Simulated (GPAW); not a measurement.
## 1 ML Fe on Pt(111), fcc site, 4 substrate layers: a list in the functional

How far do the magnetic results of 1 ML Fe on Pt(111), fcc site, 4 substrate layers hang on the functional?

Main program and level: GPAW 26.7.0; several functionals; plane waves with GPAW's PAW setups, scalar-relativistic.

## Step 1: The starting structure

The cell holds 5 atoms: 4 Pt and 1 Fe. Its edges and angles: a = 2.773 Å, b = 2.773 Å, c = 22.900 Å, α = 90.0°, β = 90.0°, γ = 120.0°. pseudomorphic film on the substrate's lattice, hard-sphere layer spacings, unrelaxed, 14 A of vacuum. Vacuum lies along c.

## Step 2: Set 1 (LDA), start ferro +

Each set takes another functional on the same cell and mesh.

The input, order1.py:

```python
import json
import numpy as np
from ase import Atoms
from ase.parallel import paropen, parprint
from gpaw import GPAW

atoms = Atoms(['Pt', 'Pt', 'Pt', 'Pt', 'Fe'],
    cell=[[2.773131, 0.0, 0.0],
         [-1.386566, 2.401602, 0.0],
         [0.0, 0.0, 22.900099]],
    scaled_positions=[[0.0, 0.0, 0.305676],
         [0.666667, 0.333333, 0.404551],
         [0.333333, 0.666667, 0.503426],
         [0.0, 0.0, 0.602301],
         [0.666667, 0.333333, 0.694324]],
    pbc=True,
    magmoms=[0.0, 0.0, 0.0, 0.0, 2.8])
atoms.calc = GPAW(mode={'name': 'pw', 'ecut': 550},
    xc='LDA',
    kpts={'size': (12, 12, 1), 'gamma': True},
    occupations={'name': 'fermi-dirac', 'width': 0.1},
    convergence={'density': 1e-05, 'energy': 1e-05},
    maxiter=200,
    symmetry={'tolerance': 1e-4},
    txt='order1.txt')
e = atoms.get_potential_energy(force_consistent=True)
res = {'free_energy': e, 'energy_sigma0': atoms.get_potential_energy(), 'fermi_energy': atoms.calc.get_fermi_level()}
res['moments'] = atoms.get_magnetic_moments().tolist()
res['total'] = atoms.get_magnetic_moment()
parprint('site moments (muB):', np.round(res['moments'], 3))
parprint(f"total moment: {res['total']:.3f} muB")
parprint(f'free energy: {e:.6f} eV')
atoms.calc.write('order1.gpw')
with paropen('results.json', 'w') as f:
    json.dump(res, f)
```

Started as:

```
$ OMP_NUM_THREADS=1 mpirun -n 2 gpaw python order1.py > order1.log
```

Numbers of over 12 decimals in the logs are rounded to 6 here.

The log of the run:

```text
site moments (muB): [-2.200e-02 -3.800e-02 -2.000e-03  2.210e-01  2.878e+00]
total moment: 3.161 muB
free energy: -39.637409 eV

--- order1.txt ---
Input parameters:
  mode=PW(ecut=550),
  convergence={'density': 1e-05, 'energy': 1e-05},
  kpts=MonkhorstPack(size=(12, 12, 1), gamma=True),
  maxiter=200,
  occupations=Occupations(name='fermi-dirac', width=0.1),
  symmetry=Symmetry(tolerance=0.0001),
  xc=XC(name='LDA')

Diagonalizing LCAO Hamiltonian
Converting LCAO to pw mode

           Fe

       Pt

        Pt

           Pt

       Pt

Atoms  # Å, Bohr magnetons
|   | symbol |         x |        y |         z |    initial magnetic moments |
|---|--------|-----------|----------|-----------|-----------------------------|
| 0 |     Pt |  0.000000 | 0.000000 |  7.000011 | ( 0.0000,  0.0000,  0.0000) |
| 1 |     Pt |  1.386567 | 0.800533 |  9.264258 | ( 0.0000,  0.0000,  0.0000) |
| 2 |     Pt | -0.000002 | 1.601069 | 11.528505 | ( 0.0000,  0.0000,  0.0000) |
| 3 |     Pt |  0.000000 | 0.000000 | 13.792753 | ( 0.0000,  0.0000,  0.0000) |
| 4 |     Fe |  1.386567 | 0.800533 | 15.900088 | ( 0.0000,  0.0000,  2.8000) |

Unit cell  # Å
| periodic |         x |        y |         z |   lengths |     angles |
|----------|-----------|----------|-----------|-----------|------------|
|      yes |  2.773131 | 0.000000 |  0.000000 |  2.773131 |  90.000000 |
|      yes | -1.386566 | 2.401602 |  0.000000 |  2.773131 |  90.000000 |
|      yes |  0.000000 | 0.000000 | 22.900099 | 22.900099 | 120.000008 |

Number of symmetries: 6

BZ-sampling:
  Number of BZ points: 144
  Number of IBZ points: 19

  Monkhorst-Pack size: [12, 12, 1]
  Monkhorst-Pack shift: [0.041667, 0.041667, 0.0]

Plane wave coefficients: 4493
Cutoff: 550.0 eV

Spin-components: 2 (collinear spins)
Bands:           49
Projectors:      30
Spin-degeneracy: 1
Datatype:        complex128

Parallelization:
  kpt:    2
  domain: 1
  band:   1

Density:
  Valence electrons: 72.0
  Components: 2
  Grid points: [ 15  15 125]
  Charge: 0.0  # |e|

Potential:
  Grid points: [ 15  15 125]

[... setups left out ...]
Reference energy: -2034944.934846  # eV

eigensolver:
  PPCG
  Converge bands: occupied
  niter=2

density mixing:
  MSR1-Mixer
  Pratt-step length: 0.05
  Maximum mixing coefficient: 0.75
  Old densities: 10
  SVD Regularization: 0.005
  Good broyden scale: 1.0
  Trust region scale: 1.0
  Backstep threshold: 4.0
  History deletion threshold: 6.0
  Fourier metric: weight=20.0, sigma=0.015

occupation numbers:
  Fermi-Dirac:
    width: 0.1000  # eV

poisson solver:
  ecut: 4400.0  # eV

xc functional:
  name: None

convergence criteria:
- Maximum integral of absolute [dens]ity change: 1e-05 electrons / valence electron
- Maximum [total energy] change in last 3 cyles: 1e-05 eV / valence electron
- Maximum integral of absolute [eigenst]ate change: 4e-08 eV^2 / valence electron
maximum number of iterations: 200

SCF iterations
|iter     |      energy | eigst |  dens |  magmom |
|---------|-------------|-------|-------|---------|
|iter:   1|       0s |  -50.742057 | +0.36 |       |  +2.8015|
|iter:   2|       3s | -119.088551 | -0.05 | -0.73 |  +2.6719|
|iter:   3|       7s |  -41.450184 | -0.23 | -0.52 |  +2.6821|
|iter:   4|      11s |  -41.524793 | -1.74 | -1.13 |  +2.6794|
|iter:   5|      15s |  -41.890223 | -1.82 | -1.05 |  +2.6296|
|iter:   6|      19s |  -42.911919 | -1.48 | -1.10 |  +2.6861|
|iter:   7|      25s |  -42.127208 | -1.49 | -0.91 |  +2.6047|
|iter:   8|      31s |  -40.044443 | -1.42 | -1.11 |  +2.6290|
|iter:   9|      35s |  -39.641555 | -1.84 | -1.31 |  +2.5915|
|iter:  10|      38s |  -39.526874 | -2.55 | -1.47 |  +2.6127|
[... 14 iterations left out ...]
|iter:  25|      97s |  -39.504154c| -5.43 | -3.35 |  +3.1607|
|iter:  26|     100s |  -39.504224c| -5.84 | -3.23 |  +3.1617|
|iter:  27|     105s |  -39.504168c| -6.29 | -3.48 |  +3.1610|
|iter:  28|     108s |  -39.504170c| -6.82 | -4.02 |  +3.1611|
|iter:  29|     112s |  -39.504168c| -7.32 | -4.51 |  +3.1610|
|iter:  30|     115s |  -39.504167c| -7.56c| -4.36 |  +3.1609|
|iter:  31|     117s |  -39.504168c| -7.65c| -4.43 |  +3.1608|
|iter:  32|     119s |  -39.504169c| -7.85c| -4.85 |  +3.1608|
|iter:  33|     121s |  -39.504168c| -8.11c| -4.91 |  +3.1608|
|iter:  34|     123s |  -39.504168c| -8.29c| -5.54c|  +3.1607|

Converged in 34 steps
Energy contributions relative to reference atoms: (reference = -2034944.934846)

Energy contributions:
  Kinetic:         -32.299229
  Coulomb:          25.014369
  Zero:             -2.415061
  External:          0.000000
  Xc:              -29.671005
  Entropy:          -0.266484
  Spinorbit:         0.000000
  ----------------------------
  Free energy:     -39.637409
  Extrapolated:    -39.504168

dipole moment: (-7.364141, -17.729077, 0.089496)  # |e|*Ang

Total magnetic moment: (0.000000, 0.000000, 3.160721)

Local magnetic moments
|        x |        y |         z |
|----------|----------|-----------|
| 0.000000 | 0.000000 | -0.022145 |  # Pt   0
| 0.000000 | 0.000000 | -0.037585 |  # Pt   1
| 0.000000 | 0.000000 | -0.001514 |  # Pt   2
| 0.000000 | 0.000000 |  0.221209 |  # Pt   3
| 0.000000 | 0.000000 |  2.878195 |  # Fe   4

Fermi level: 2.581
Eigenvalues  # (at kpt = [-0.000, -0.000, 0.000])
| band index |      eig [eV] | occ [0-1] |      eig [eV] | occ [0-1] |
|------------|---------------|-----------|---------------|-----------|
|          0 |       -50.457 |     1.000 |       -50.371 |     1.000 |
|        ... |               |           |               |           |
|         32 |         0.783 |     1.000 |         1.716 |     1.000 |
|         33 |         0.978 |     1.000 |         1.716 |     1.000 |
|         34 |         0.978 |     1.000 |         1.887 |     0.999 |
|         35 |         1.289 |     1.000 |         2.450 |     0.787 |
|         36 |         1.289 |     1.000 |         2.450 |     0.787 |
|         37 |         1.913 |     0.999 |         2.601 |     0.451 |
|         38 |         1.913 |     0.999 |         2.998 |     0.015 |
|         39 |         2.108 |     0.991 |         2.998 |     0.015 |
|         40 |         2.516 |     0.656 |         3.034 |     0.011 |
|         41 |         2.516 |     0.656 |         3.837 |     0.000 |
|         42 |         2.932 |     0.029 |         3.837 |     0.000 |
|         43 |         7.385 |     0.000 |         7.532 |     0.000 |
|         44 |         8.216 |     0.000 |         8.247 |     0.000 |
|         45 |         8.953 |     0.000 |         9.065 |     0.000 |
|         46 |        10.721 |     0.000 |        10.826 |     0.000 |
|        ... |               |           |               |           |
|         48 |        13.417 |     0.000 |        13.543 |     0.000 |

No gap
No difference between direct/indirect transitions
```

It took 2.3 min on 2 MPI ranks of Intel Xeon Platinum 8559C (Emerald Rapids), shared host; peak memory 0.63 GiB.

Spin moment in the augmentation sphere by atom:

```
atom  spin moment in the augmentation sphere (μB)
 Pt1                                        -0.02
 Pt2                                        -0.04
 Pt3                                         0.00
 Pt4                                         0.22
 Fe5                                         2.88
```

Numbers from this step:

* magnetization: 3.161 μB
* final state: ferromagnetic

After 34 cycles the largest moment stands at 2.88 μB.

## Step 3: Set 2 (revPBE), start ferro +

order1.py is the script of step 2 with these lines changed:

```diff
@@ -18,3 +18,3 @@
 atoms.calc = GPAW(mode={'name': 'pw', 'ecut': 550},
-    xc='LDA',
+    xc='revPBE',
     kpts={'size': (12, 12, 1), 'gamma': True},
```

The log of the run:

```text
site moments (muB): [-2.700e-02 -4.400e-02  1.000e-03  2.410e-01  2.995e+00]
total moment: 3.224 muB
free energy: -31.082587 eV

--- order1.txt ---
Input parameters:
  mode=PW(ecut=550),
  convergence={'density': 1e-05, 'energy': 1e-05},
  kpts=MonkhorstPack(size=(12, 12, 1), gamma=True),
  maxiter=200,
  occupations=Occupations(name='fermi-dirac', width=0.1),
  symmetry=Symmetry(tolerance=0.0001),
  xc=XC(name='revPBE')

Diagonalizing LCAO Hamiltonian
Converting LCAO to pw mode

           Fe

       Pt

        Pt

           Pt

       Pt

Atoms  # Å, Bohr magnetons
|   | symbol |         x |        y |         z |    initial magnetic moments |
|---|--------|-----------|----------|-----------|-----------------------------|
| 0 |     Pt |  0.000000 | 0.000000 |  7.000011 | ( 0.0000,  0.0000,  0.0000) |
| 1 |     Pt |  1.386567 | 0.800533 |  9.264258 | ( 0.0000,  0.0000,  0.0000) |
| 2 |     Pt | -0.000002 | 1.601069 | 11.528505 | ( 0.0000,  0.0000,  0.0000) |
| 3 |     Pt |  0.000000 | 0.000000 | 13.792753 | ( 0.0000,  0.0000,  0.0000) |
| 4 |     Fe |  1.386567 | 0.800533 | 15.900088 | ( 0.0000,  0.0000,  2.8000) |

Number of symmetries: 6

BZ-sampling:
  Number of BZ points: 144
  Number of IBZ points: 19

  Monkhorst-Pack size: [12, 12, 1]
  Monkhorst-Pack shift: [0.041667, 0.041667, 0.0]

Plane wave coefficients: 4493
Cutoff: 550.0 eV

Spin-components: 2 (collinear spins)
Bands:           49
Projectors:      30
Spin-degeneracy: 1
Datatype:        complex128

Parallelization:
  kpt:    2
  domain: 1
  band:   1

Density:
  Valence electrons: 72.0
  Components: 2
  Grid points: [ 15  15 125]
[...]
Converged in 36 steps
Energy contributions relative to reference atoms: (reference = -2036165.846128)

Energy contributions:
  Kinetic:         -12.182859
  Coulomb:           6.229218
  Zero:             -2.113535
  External:          0.000000
  Xc:              -22.761583
  Entropy:          -0.253828
  Spinorbit:         0.000000
  ----------------------------
  Free energy:     -31.082587
  Extrapolated:    -30.955673

dipole moment: (-7.288046, -17.646451, 0.088233)  # |e|*Ang

Total magnetic moment: (0.000000, 0.000000, 3.224127)

Local magnetic moments
|        x |        y |         z |
|----------|----------|-----------|
| 0.000000 | 0.000000 | -0.027223 |  # Pt   0
| 0.000000 | 0.000000 | -0.044356 |  # Pt   1
| 0.000000 | 0.000000 |  0.000533 |  # Pt   2
| 0.000000 | 0.000000 |  0.240926 |  # Pt   3
| 0.000000 | 0.000000 |  2.995244 |  # Fe   4

Fermi level: 3.050
Eigenvalues  # (at kpt = [-0.000, -0.000, 0.000])
| band index |      eig [eV] | occ [0-1] |      eig [eV] | occ [0-1] |
|------------|---------------|-----------|---------------|-----------|
|          0 |       -49.987 |     1.000 |       -49.876 |     1.000 |
|        ... |               |           |               |           |
|         32 |         1.023 |     1.000 |         2.180 |     1.000 |
|         33 |         1.423 |     1.000 |         2.180 |     1.000 |
|         34 |         1.423 |     1.000 |         2.364 |     0.999 |
|         35 |         1.707 |     1.000 |         2.906 |     0.809 |
[...]
|         44 |         8.160 |     0.000 |         8.195 |     0.000 |
|         45 |         9.103 |     0.000 |         9.232 |     0.000 |
|         46 |        10.902 |     0.000 |        11.080 |     0.000 |
|        ... |               |           |               |           |
|         48 |        13.625 |     0.000 |        13.728 |     0.000 |

No gap
No difference between direct/indirect transitions
```

It took 2.6 min on 2 MPI ranks; peak memory 0.65 GiB.

Spin moment in the augmentation sphere by atom:

```csv
atom,spin moment in the augmentation sphere (μB)
Pt1,-0.03
Pt2,-0.04
Pt3,0.00
Pt4,0.24
Fe5,3.00
```

Numbers from this step:

* magnetization: 3.224 μB
* final state: ferromagnetic

The largest moment moves by +0.12 μB from set 1, at 1.2 times its CPU time.

## Step 4: Set 3 (PBE), start ferro +

order1.py is the script of step 3 with these lines changed:

```diff
@@ -18,3 +18,3 @@
 atoms.calc = GPAW(mode={'name': 'pw', 'ecut': 550},
-    xc='revPBE',
+    xc='PBE',
     kpts={'size': (12, 12, 1), 'gamma': True},
```

The log of the run:

```text
site moments (muB): [-0.027 -0.044 -0.     0.239  2.972]
total moment: 3.211 muB
free energy: -33.410843 eV

--- order1.txt ---
Input parameters:
  mode=PW(ecut=550),
  convergence={'density': 1e-05, 'energy': 1e-05},
  kpts=MonkhorstPack(size=(12, 12, 1), gamma=True),
  maxiter=200,
  occupations=Occupations(name='fermi-dirac', width=0.1),
  symmetry=Symmetry(tolerance=0.0001),
  xc=XC(name='PBE')

[...]
|         35 |         1.613 |     1.000 |         2.805 |     0.805 |
[...]
|         44 |         8.231 |     0.000 |         8.268 |     0.000 |
|         45 |         9.093 |     0.000 |         9.221 |     0.000 |
|         46 |        10.902 |     0.000 |        11.065 |     0.000 |
|        ... |               |           |               |           |
|         48 |        13.608 |     0.000 |        13.711 |     0.000 |

No gap
No difference between direct/indirect transitions

[key lines of the parts left out:]
Free energy:     -33.410843
Converged in 33 steps
dipole moment: (-7.304773, -17.667322, 0.087751)  # |e|*Ang
Fermi level: 2.947
```

Run time: 2.3 min. Hardware: 2 MPI ranks; peak memory 0.64 GiB; 4.6 min of CPU time.

Numbers from this step:

```
magnetization  : 3.211 μB
final state    : ferromagnetic
largest moment : 2.972 μB
```

The largest moment moves by -0.02 μB from set 2, at 0.87 times its CPU time.

## Step 5: Set 4 (RPBE), start ferro +

order1.py is the script of step 4 with these lines changed:

```diff
@@ -18,3 +18,3 @@
 atoms.calc = GPAW(mode={'name': 'pw', 'ecut': 550},
-    xc='PBE',
+    xc='RPBE',
     kpts={'size': (12, 12, 1), 'gamma': True},
```

The log of the run:

```text
AssertionError: {'density': np.True_, 'energy': np.False_, 'eigenstates': True}

--- order1.txt ---
Input parameters:
  mode=PW(ecut=550),
  convergence={'density': 1e-05, 'energy': 1e-05},
  kpts=MonkhorstPack(size=(12, 12, 1), gamma=True),
  maxiter=200,
  occupations=Occupations(name='fermi-dirac', width=0.1),
  symmetry=Symmetry(tolerance=0.0001),
  xc=XC(name='RPBE')

Diagonalizing LCAO Hamiltonian
Converting LCAO to pw mode

           Fe

       Pt

        Pt

           Pt

       Pt

Atoms  # Å, Bohr magnetons
[...]
[... 15 iterations left out ...]
|iter:  26|     112s |  -30.421007c| -7.10 | -3.80 |  +3.2289|
|iter:  27|     116s |  -30.421005c| -7.39 | -3.95 |  +3.2284|
|iter:  28|     120s |  -30.421003c| -7.79c| -4.41 |  +3.2281|
|iter:  29|     124s |  -30.421014c| -7.54c| -4.22 |  +3.2277|
|iter:  30|     128s |  -30.421014c| -7.63c| -4.01 |  +3.2272|
|iter:  31|     130s |  -30.421015c| -8.11c| -4.68 |  +3.2266|
|iter:  32|     133s |  -30.421016c| -7.93c| -4.76 |  +3.2262|
|iter:  33|     135s |  -30.420987c| -8.01c| -4.80 |  +3.2261|
|iter:  34|     137s |  -30.420796c| -8.55c| -4.94 |  +3.2260|
|iter:  35|     139s |  -30.421410c| -8.47c| -4.81 |  +3.2260|
```

It took 2.7 min on 2 MPI ranks; peak memory 0.65 GiB.

The run ended with an error.

The program's message: “AssertionError: {'density': np.True_, 'energy': np.False_, 'eigenstates': True}”

## Step 6: Set 5 (TPSS), start ferro +

order1.py is the script of step 5 with these lines changed:

```diff
@@ -18,3 +18,3 @@
 atoms.calc = GPAW(mode={'name': 'pw', 'ecut': 550},
-    xc='RPBE',
+    xc='TPSS',
     kpts={'size': (12, 12, 1), 'gamma': True},
@@ -23,2 +23,3 @@
     maxiter=200,
+    eigensolver='davidson',
     symmetry={'tolerance': 1e-4},
```

The log of the run:

```text
AssertionError

--- order1.txt ---
Input parameters:
  mode=PW(ecut=550),
  convergence={'density': 1e-05, 'energy': 1e-05},
  eigensolver=Davidson(niter=2),
  kpts=MonkhorstPack(size=(12, 12, 1), gamma=True),
  maxiter=200,
  occupations=Occupations(name='fermi-dirac', width=0.1),
  symmetry=Symmetry(tolerance=0.0001),
  xc=XC(name='TPSS')

Diagonalizing LCAO Hamiltonian
Converting LCAO to pw mode

           Fe

       Pt

        Pt

           Pt

       Pt

Atoms  # Å, Bohr magnetons
|   | symbol |         x |        y |         z |    initial magnetic moments |
[...]
[... 138 iterations left out ...]
|iter: 149|    1450s |-168738113.901676 |+13.05 | -1.78 | +26.0000|
|iter: 150|    1459s |-1253556.912268 |+10.60 | +0.06 | +26.0000|
|iter: 151|    1470s |50735.506724 |+10.32 | +0.07 | +26.0000|
|iter: 152|    1480s |-1496362.411249 |+10.32 | +0.07 | +26.0000|
|iter: 153|    1491s |42859.408440 |+10.30 | +0.08 | +26.0000|
|iter: 154|    1502s |38740.277966 |+10.29 | -0.46 | +26.0000|
|iter: 155|    1512s |38566.879781 |+10.28 | -0.60 | +26.0000|
|iter: 156|    1523s |38608.657485 |+10.27 | -0.62 | +26.0000|
|iter: 157|    1533s |-1443096.793903 |+10.28 | -0.61 | +26.0000|
|iter: 158|    1547s |-5227962.153287 |+11.37 | +0.04 | +26.0000|
```

Wall time 26 min (2 MPI ranks); peak memory 0.97 GiB.

The run ended with an error.

The energy still jumps by eV from cycle to cycle: the cycles are not settling, and other mixing or another start is needed.

## Step 7: A faulty input

An input with a fault is tried, to see how the program answers.

run.py, as its differences from order1.py of step 6:

```diff
@@ -18,10 +18,9 @@
 atoms.calc = GPAW(mode={'name': 'pw', 'ecut': 550},
-    xc='TPSS',
+    xc='LDA',
     kpts={'size': (12, 12, 1), 'gamma': True},
-    occupations={'name': 'fermi-dirac', 'width': 0.1},
+    occupation={'name': 'fermi-dirac', 'width': 0.1},
     convergence={'density': 1e-05, 'energy': 1e-05},
-    maxiter=200,
-    eigensolver='davidson',
+    maxiter=60,
     symmetry={'tolerance': 1e-4},
-    txt='order1.txt')
+    txt='run.txt')
 e = atoms.get_potential_energy(force_consistent=True)
@@ -33,3 +32,3 @@
 parprint(f'free energy: {e:.6f} eV')
-atoms.calc.write('order1.gpw')
+atoms.calc.write('run.gpw')
 with paropen('results.json', 'w') as f:
```

Started as:

```
$ OMP_NUM_THREADS=1 mpirun -n 2 gpaw python run.py > run.log
```

The log of the run:

```text
TypeError: GPAW() got an unexpected keyword argument 'occupation'
```

Wall time 12 s (2 MPI ranks); peak memory 0.27 GiB.

The run ended with an error.

The program's message: “TypeError: GPAW() got an unexpected keyword argument 'occupation'”

A key was misspelt on purpose.

The name must match the manual letter for letter.

## Step 8: Side by side

List, by row:

```csv
set,functional,state from the first start,"moment, first (μB)",CPU time (s)
1,LDA,ferromagnetic,2.878,270.5
2,revPBE,ferromagnetic,2.995,317.1
3,PBE,ferromagnetic,2.972,275.9
```

## Step 9: What came out

```yaml
range_of_the_moment_in_the_table_first_start: 2.88 to 3.00 μB
range_of_cpu_time: 4.5 min to 5.3 min
```

What this shows: For the first start the functionals give moments from 2.88 to 3.00 μB; all use the same cell, so differences in their own lattice constants don't enter. Only the parallel start was run, so no other order was compared. Sets 4 and 5 gave no finished run and are missing from the table.

[Logs and program files are shortened in this print: banners, set-up blocks, solver, clock and traceback lines can be left out without a mark of their own.]

[Logs are printed without paths, hosts, clocks, repeated set-up lines and the standing remarks that a program may print on its own settings, such as how far it seeks lower states.]

[Hosts, paths, dates, database ids (printed as entryN), source tags and the programs' standing remarks are cut or masked in the printed files.]

[Where a cell is said to come from a database of computed structures, the database is the Materials Project.]
